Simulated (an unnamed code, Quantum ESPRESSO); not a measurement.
# Evanescent states of BaZrO3, cubic perovskite type, lattice constant set to 4.061 Å, part 2 of 4

Wanted: the complex band structure of BaZrO3, cubic perovskite type, lattice constant set to 4.061 Å, as for a tunnel barrier.

Quantum ESPRESSO 7.5; plane-wave DFT, LDA, PseudoDojo norm-conserving pseudopotentials; cross-check by the unnamed code with PAW datasets.

So far. Step 2 (Ground state): The run needed 12 iterations to bring the estimated error under 1e-09 Ry.

**3. Complex band structure**

Level of this step: complex band structure by pwcond; plane-wave DFT, LDA, PseudoDojo norm-conserving pseudopotentials (Quantum ESPRESSO).

ikind = 0 solves one period of the crystal for all kz, real and complex, at each energy and k across. ewind and epsproj trim the two-dimensional plane-wave basis; nz1 sets the subslabs.

Contents of cbs.in:

```
&inputcond
  outdir = './out'
  prefixl = 'scf'
  band_file = 'cbs'
  ikind = 0
  ewind = 4.0
  epsproj = 1e-05
  nz1 = 7
  energy0 = 4.93
  denergy = -0.17
/
4
  0.00000000 0.00000000 1.00000000
  0.50000000 0.00000000 1.00000000
  0.50000000 0.50000000 1.00000000
  0.25000000 0.00000000 1.00000000
42
```

Launch:

```sh
OMP_NUM_THREADS=1 mpirun -n 2 pwcond.x -in cbs.in > cbs.out
```

The program printed:

```text
[banner, memory and clock lines left out]
Program PWCOND v.7.5 starts

          URL

     ./out/scf.save/

     IMPORTANT: XC functional enforced from input :
     Exchange-correlation= PW
                           (   1   4   0   0   0   0   0)
     Any further DFT definition will be discarded
     Please, verify this is what you really want

     Check: negative core charge=   -0.000003
     Reading collected, re-writing distributed wavefunctions

===== INPUT FILE containing the left lead =====

     GEOMETRY:

     lattice parameter (alat)  =       7.6742  a.u.
     the volume                =     451.9554 (a.u.)^3
     the cross section         =      58.8930 (a.u.)^2
     l of the unit cell        =       1.0000 (alat)
     number of atoms/cell      =            5
     number of atomic types    =            3

     crystal axes: (cart. coord. in units of alat)
               a(1) = (  1.0000  0.0000  0.0000 )
               a(2) = (  0.0000  1.0000  0.0000 )
               a(3) = (  0.0000  0.0000  1.0000 )

   Cartesian axes

     site n.     atom                  positions (alat units)
          1        Ba     tau(  1)=(  0.0000  0.0000  1.0000  )
          2        O      tau(  2)=(  0.5000  0.5000  1.0000  )
          3        Zr     tau(  3)=(  0.5000  0.5000  0.5000  )
          4        O      tau(  4)=(  0.5000  0.0000  0.5000  )
          5        O      tau(  5)=(  0.0000  0.5000  0.5000  )

     nr1s                      =           45
     nr2s                      =           45
     nr3s                      =           45
     nr1sx                     =           45
     nr2sx                     =           45
     nr3sx                     =           45
     nr1                       =           45
     nr2                       =           45
     nr3                       =           45
     nr1x                      =           45
     nr2x                      =           45
     nr3x                      =           45

 _______________________________
  Radii of nonlocal spheres:

     type       ibeta     ang. mom.          radius (alat units)
       Ba         1         0                    0.2749
       Ba         2         0                    0.2789
       Ba         3         1                    0.2476
       Ba         4         1                    0.2515
       Ba         5         2                    0.2815
       Ba         6         2                    0.2854
       O          1         0                    0.1746
       O          2         0                    0.1759
       O          3         1                    0.1876
       O          4         1                    0.1889
       O          5         2                    0.1772
       Zr         1         0                    0.1968
       Zr         2         0                    0.2033
       Zr         3         1                    0.2007
       Zr         4         1                    0.2033
       Zr         5         2                    0.2007
       Zr         6         2                    0.1981
----- General information -----

----- Complex band structure calculation -----

     nrx                       =           45
     nry                       =           45
     nz1                       =            7

     energy0               =         4.9E+00
     denergy               =        -1.7E-01
     nenergy               =         42
     ecut2d                =         7.2E+01
     ewind                 =         4.0E+00
     epsproj               =         1.0E-05

     number of k_|| points=    4
                       cryst. coord.
        k(    1) = (   0.0000000   0.0000000), wk =   0.2500000
        k(    2) = (   0.5000000   0.0000000), wk =   0.2500000
        k(    3) = (   0.5000000   0.5000000), wk =   0.2500000
        k(    4) = (   0.2500000   0.0000000), wk =   0.2500000
----- Information about left lead -----

     nocros                   =           31
     noins                    =           44
     norb                     =          106
     norbf                    =          106
     nrz                      =           45

      iorb      type   ibeta   ang. mom.   m       position (alat)
        1        1       1        0        1   taunew(   1)=(  0.0000  0.0000  0.0000)
        2        1       2        0        1   taunew(   2)=(  0.0000  0.0000  0.0000)
        3        1       3        1        1   taunew(   3)=(  0.0000  0.0000  0.0000)
        4        1       3        1        2   taunew(   4)=(  0.0000  0.0000  0.0000)
        5        1       3        1        3   taunew(   5)=(  0.0000  0.0000  0.0000)
        6        1       4        1        1   taunew(   6)=(  0.0000  0.0000  0.0000)
        7        1       4        1        2   taunew(   7)=(  0.0000  0.0000  0.0000)
        8        1       4        1        3   taunew(   8)=(  0.0000  0.0000  0.0000)
        9        1       5        2        1   taunew(   9)=(  0.0000  0.0000  0.0000)
       10        1       5        2        2   taunew(  10)=(  0.0000  0.0000  0.0000)
       11        1       5        2        3   taunew(  11)=(  0.0000  0.0000  0.0000)
       12        1       5        2        4   taunew(  12)=(  0.0000  0.0000  0.0000)
       13        1       5        2        5   taunew(  13)=(  0.0000  0.0000  0.0000)
       14        1       6        2        1   taunew(  14)=(  0.0000  0.0000  0.0000)
       15        1       6        2        2   taunew(  15)=(  0.0000  0.0000  0.0000)
       16        1       6        2        3   taunew(  16)=(  0.0000  0.0000  0.0000)
       17        1       6        2        4   taunew(  17)=(  0.0000  0.0000  0.0000)
       18        1       6        2        5   taunew(  18)=(  0.0000  0.0000  0.0000)
       19        2       1        0        1   taunew(  19)=(  0.5000  0.5000  0.0000)
       20        2       2        0        1   taunew(  20)=(  0.5000  0.5000  0.0000)
       21        2       3        1        1   taunew(  21)=(  0.5000  0.5000  0.0000)
       22        2       3        1        2   taunew(  22)=(  0.5000  0.5000  0.0000)
       23        2       3        1        3   taunew(  23)=(  0.5000  0.5000  0.0000)
       24        2       4        1        1   taunew(  24)=(  0.5000  0.5000  0.0000)
       25        2       4        1        2   taunew(  25)=(  0.5000  0.5000  0.0000)
       26        2       4        1        3   taunew(  26)=(  0.5000  0.5000  0.0000)
       27        2       5        2        1   taunew(  27)=(  0.5000  0.5000  0.0000)
       28        2       5        2        2   taunew(  28)=(  0.5000  0.5000  0.0000)
       29        2       5        2        3   taunew(  29)=(  0.5000  0.5000  0.0000)
[...]
42        3       5        2        3   taunew(  42)=(  0.5000  0.5000  0.5000)
       43        3       5        2        4   taunew(  43)=(  0.5000  0.5000  0.5000)
       44        3       5        2        5   taunew(  44)=(  0.5000  0.5000  0.5000)
       45        3       6        2        1   taunew(  45)=(  0.5000  0.5000  0.5000)
       46        3       6        2        2   taunew(  46)=(  0.5000  0.5000  0.5000)
       47        3       6        2        3   taunew(  47)=(  0.5000  0.5000  0.5000)
       48        3       6        2        4   taunew(  48)=(  0.5000  0.5000  0.5000)
       49        3       6        2        5   taunew(  49)=(  0.5000  0.5000  0.5000)
       50        2       1        0        1   taunew(  50)=(  0.5000  0.0000  0.5000)
       51        2       2        0        1   taunew(  51)=(  0.5000  0.0000  0.5000)
       52        2       3        1        1   taunew(  52)=(  0.5000  0.0000  0.5000)
       53        2       3        1        2   taunew(  53)=(  0.5000  0.0000  0.5000)
       54        2       3        1        3   taunew(  54)=(  0.5000  0.0000  0.5000)
       55        2       4        1        1   taunew(  55)=(  0.5000  0.0000  0.5000)
       56        2       4        1        2   taunew(  56)=(  0.5000  0.0000  0.5000)
       57        2       4        1        3   taunew(  57)=(  0.5000  0.0000  0.5000)
       58        2       5        2        1   taunew(  58)=(  0.5000  0.0000  0.5000)
       59        2       5        2        2   taunew(  59)=(  0.5000  0.0000  0.5000)
       60        2       5        2        3   taunew(  60)=(  0.5000  0.0000  0.5000)
       61        2       5        2        4   taunew(  61)=(  0.5000  0.0000  0.5000)
       62        2       5        2        5   taunew(  62)=(  0.5000  0.0000  0.5000)
       63        2       1        0        1   taunew(  63)=(  0.0000  0.5000  0.5000)
       64        2       2        0        1   taunew(  64)=(  0.0000  0.5000  0.5000)
       65        2       3        1        1   taunew(  65)=(  0.0000  0.5000  0.5000)
       66        2       3        1        2   taunew(  66)=(  0.0000  0.5000  0.5000)
       67        2       3        1        3   taunew(  67)=(  0.0000  0.5000  0.5000)
       68        2       4        1        1   taunew(  68)=(  0.0000  0.5000  0.5000)
       69        2       4        1        2   taunew(  69)=(  0.0000  0.5000  0.5000)
       70        2       4        1        3   taunew(  70)=(  0.0000  0.5000  0.5000)
       71        2       5        2        1   taunew(  71)=(  0.0000  0.5000  0.5000)
       72        2       5        2        2   taunew(  72)=(  0.0000  0.5000  0.5000)
       73        2       5        2        3   taunew(  73)=(  0.0000  0.5000  0.5000)
       74        2       5        2        4   taunew(  74)=(  0.0000  0.5000  0.5000)
       75        2       5        2        5   taunew(  75)=(  0.0000  0.5000  0.5000)
       76        1       1        0        1   taunew(  76)=(  0.0000  0.0000  1.0000)
       77        1       2        0        1   taunew(  77)=(  0.0000  0.0000  1.0000)
       78        1       3        1        1   taunew(  78)=(  0.0000  0.0000  1.0000)
       79        1       3        1        2   taunew(  79)=(  0.0000  0.0000  1.0000)
       80        1       3        1        3   taunew(  80)=(  0.0000  0.0000  1.0000)
       81        1       4        1        1   taunew(  81)=(  0.0000  0.0000  1.0000)
       82        1       4        1        2   taunew(  82)=(  0.0000  0.0000  1.0000)
       83        1       4        1        3   taunew(  83)=(  0.0000  0.0000  1.0000)
       84        1       5        2        1   taunew(  84)=(  0.0000  0.0000  1.0000)
       85        1       5        2        2   taunew(  85)=(  0.0000  0.0000  1.0000)
       86        1       5        2        3   taunew(  86)=(  0.0000  0.0000  1.0000)
       87        1       5        2        4   taunew(  87)=(  0.0000  0.0000  1.0000)
       88        1       5        2        5   taunew(  88)=(  0.0000  0.0000  1.0000)
       89        1       6        2        1   taunew(  89)=(  0.0000  0.0000  1.0000)
       90        1       6        2        2   taunew(  90)=(  0.0000  0.0000  1.0000)
       91        1       6        2        3   taunew(  91)=(  0.0000  0.0000  1.0000)
       92        1       6        2        4   taunew(  92)=(  0.0000  0.0000  1.0000)
       93        1       6        2        5   taunew(  93)=(  0.0000  0.0000  1.0000)
       94        2       1        0        1   taunew(  94)=(  0.5000  0.5000  1.0000)
       95        2       2        0        1   taunew(  95)=(  0.5000  0.5000  1.0000)
       96        2       3        1        1   taunew(  96)=(  0.5000  0.5000  1.0000)
       97        2       3        1        2   taunew(  97)=(  0.5000  0.5000  1.0000)
       98        2       3        1        3   taunew(  98)=(  0.5000  0.5000  1.0000)
       99        2       4        1        1   taunew(  99)=(  0.5000  0.5000  1.0000)
      100        2       4        1        2   taunew( 100)=(  0.5000  0.5000  1.0000)
      101        2       4        1        3   taunew( 101)=(  0.5000  0.5000  1.0000)
      102        2       5        2        1   taunew( 102)=(  0.5000  0.5000  1.0000)
      103        2       5        2        2   taunew( 103)=(  0.5000  0.5000  1.0000)
      104        2       5        2        3   taunew( 104)=(  0.5000  0.5000  1.0000)
      105        2       5        2        4   taunew( 105)=(  0.5000  0.5000  1.0000)
      106        2       5        2        5   taunew( 106)=(  0.5000  0.5000  1.0000)
 ngper, shell number =          341          47
 ngper, n2d =          341         126
---  E-Ef =    4.9300000  k =    0.0000000   0.0000000
---  ie =          1  ik =          1
 Nchannels of the left tip =            4
 Right moving states:
   k1(2pi/a)   k2(2pi/a)   E-Ef (eV)
   0.1093468   0.0000000   4.9300000
   0.1096264   0.0000000   4.9300000
   0.2735455  -0.0000000   4.9300000
   0.2735455  -0.0000000   4.9300000
 Left moving states:
   k1(2pi/a)   k2(2pi/a)   E-Ef (eV)
  -0.1093468   0.0000000   4.9300000
  -0.1096264   0.0000000   4.9300000
  -0.2735455  -0.0000000   4.9300000
  -0.2735455  -0.0000000   4.9300000

---  E-Ef =    4.7600000  k =    0.0000000   0.0000000
---  ie =          2  ik =          1
 Nchannels of the left tip =            4
 Right moving states:
   k1(2pi/a)   k2(2pi/a)   E-Ef (eV)
   0.0540922   0.0000000   4.7600000
   0.0546750   0.0000000   4.7600000
   0.2546520  -0.0000000   4.7600000
   0.2546520  -0.0000000   4.7600000
 Left moving states:
   k1(2pi/a)   k2(2pi/a)   E-Ef (eV)
  -0.0540922   0.0000000   4.7600000
  -0.0546750   0.0000000   4.7600000
  -0.2546520  -0.0000000   4.7600000
  -0.2546520  -0.0000000   4.7600000
[... further energies and points left out ...]
---  E-Ef =   -1.8700000  k =    0.2500000   0.0000000
---  ie =         41  ik =          4
 Nchannels of the left tip =            4
 Right moving states:
   k1(2pi/a)   k2(2pi/a)   E-Ef (eV)
  -0.0661842   0.0000000  -1.8700000
  -0.1424370   0.0000000  -1.8700000
  -0.1708866   0.0000000  -1.8700000
  -0.2588018   0.0000000  -1.8700000
 Left moving states:
   k1(2pi/a)   k2(2pi/a)   E-Ef (eV)
   0.0661842   0.0000000  -1.8700000
   0.1424370   0.0000000  -1.8700000
   0.1708866   0.0000000  -1.8700000
   0.2588018   0.0000000  -1.8700000

---  E-Ef =   -2.0400000  k =    0.2500000   0.0000000
---  ie =         42  ik =          4
 Nchannels of the left tip =            4
 Right moving states:
   k1(2pi/a)   k2(2pi/a)   E-Ef (eV)
  -0.1027939   0.0000000  -2.0400000
  -0.1895318   0.0000000  -2.0400000
  -0.2443213   0.0000000  -2.0400000
  -0.3275043   0.0000000  -2.0400000
 Left moving states:
   k1(2pi/a)   k2(2pi/a)   E-Ef (eV)
   0.1027939   0.0000000  -2.0400000
   0.1895318   0.0000000  -2.0400000
   0.2443213   0.0000000  -2.0400000
   0.3275043   0.0000000  -2.0400000

Note: The following floating-point exceptions are signalling: IEEE_UNDERFLOW_FLAG IEEE_DENORMAL
Note: The following floating-point exceptions are signalling: IEEE_UNDERFLOW_FLAG IEEE_DENORMAL
```

This step gave:

| Item | Value |
| --- | --- |
| peak of the smallest κ at the zone centre | 0.282 Å⁻¹ |
| energy of the peak at the zone centre | 1.87 eV |
| peak of the smallest κ at (1/2, 0) | 0.319 Å⁻¹ |
| peak of the smallest κ at (1/4, 0) | 0.303 Å⁻¹ |

K across = (0, 0) in the cell's reciprocal vectors; values within 0.0025 1/Å of each other count once, columns are sorted by size at each energy, a dash where no further value was kept. Im kz of the slowest decaying states against energy, zero at the highest filled level of the SCF mesh:

```
energy (eV)  decay 1 (Å⁻¹)  decay 2 (Å⁻¹)  decay 3 (Å⁻¹)
      -2.04          0.171          0.199          0.211
      -1.87          0.837           1.36           1.65
      -1.70          0.828           1.34           1.62
      -1.53           0.82           1.32           1.58
      -1.36          0.811           1.30           1.53
      -1.02          0.079          0.166          0.182
      -0.85          0.184           0.24          0.245
      -0.68          0.237          0.283          0.296
      -0.51          0.275          0.319          0.332
      -0.34          0.305          0.348           0.36
      -0.17          0.332          0.372          0.382
       0.00          0.051          0.363          0.392
       0.17          0.113          0.197          0.405
       0.34          0.148          0.278          0.423
       0.68          0.196          0.315          0.441
       0.85          0.214          0.321          0.445
       1.02          0.229          0.322          0.449
       1.19          0.243           0.32           0.45
       1.36          0.254          0.317           0.45
       1.53          0.265          0.311          0.449
       1.70          0.274          0.303          0.447
       1.87          0.282          0.293          0.443
       2.04          0.281          0.289          0.438
       2.21          0.267          0.295          0.432
       2.55           0.23          0.306          0.416
       2.72          0.206           0.31          0.406
       2.89          0.176          0.313          0.395
       3.06          0.136          0.316          0.356
       3.23          0.075          0.199          0.319
       3.40           0.32          0.351          0.372
       3.57          0.322          0.333          0.351
       3.74          0.311          0.321          0.328
       3.91          0.181          0.287          0.299
       4.25          0.224          0.231          0.321
       4.42          0.179          0.184          0.319
       4.59          0.115          0.316          0.401
       4.76          0.312          0.419          0.445
       4.93          0.308          0.431          0.643
```

K across = (0, 0) in the cell's reciprocal vectors. Table of Re kz of states that move upwards by energy, zero at the highest filled level of the SCF mesh:

```
energy (eV)  channel 1 (Å⁻¹)  channel 2 (Å⁻¹)  channel 3 (Å⁻¹)  channel 4 (Å⁻¹)  channel 5 (Å⁻¹)  channel 6 (Å⁻¹)  channel 7 (Å⁻¹)
      -2.04           -0.324                -                -                -                -                -                -
      -1.70           -0.562           -0.540           -0.540           -0.459           -0.447           -0.447           -0.249
      -1.36           -0.409           -0.290           -0.290           -0.247           -0.239           -0.239           -0.127
      -1.02           -0.308                -                -                -                -                -                -
      -0.68           -0.226                -                -                -                -                -                -
      -0.34           -0.145                -                -                -                -                -                -
       0.00           -0.332           -0.332                -                -                -                -                -
       0.34                -                -                -                -                -                -                -
       0.68                -                -                -                -                -                -                -
       1.02                -                -                -                -                -                -                -
       1.36                -                -                -                -                -                -                -
       1.87                -                -                -                -                -                -                -
       2.21                -                -                -                -                -                -                -
       2.55                -                -                -                -                -                -                -
       2.89                -                -                -                -                -                -                -
       3.23                -                -                -                -                -                -                -
       3.57            0.152            0.152            0.424                -                -                -                -
       3.91            0.236            0.236                -                -                -                -                -
       4.25            0.303            0.303                -                -                -                -                -
       4.59            0.364            0.364                -                -                -                -                -
       4.93            0.169            0.170            0.423            0.423                -                -                -
```

(Continued in part 3 of 4.)

[Logs are printed without paths, hosts, clocks, repeated set-up lines and the standing remarks that a program may print on its own settings, such as how far it seeks lower states.]

[Hosts, paths, dates, database ids (printed as entryN), source tags and the programs' standing remarks are cut or masked in the printed files.]

[Maps of the electrostatic potential energy from the unnamed code leave out the sawtooth potential of an applied field or a dipole correction, so their vacuum need not be flat; planar profiles and work functions include it.]
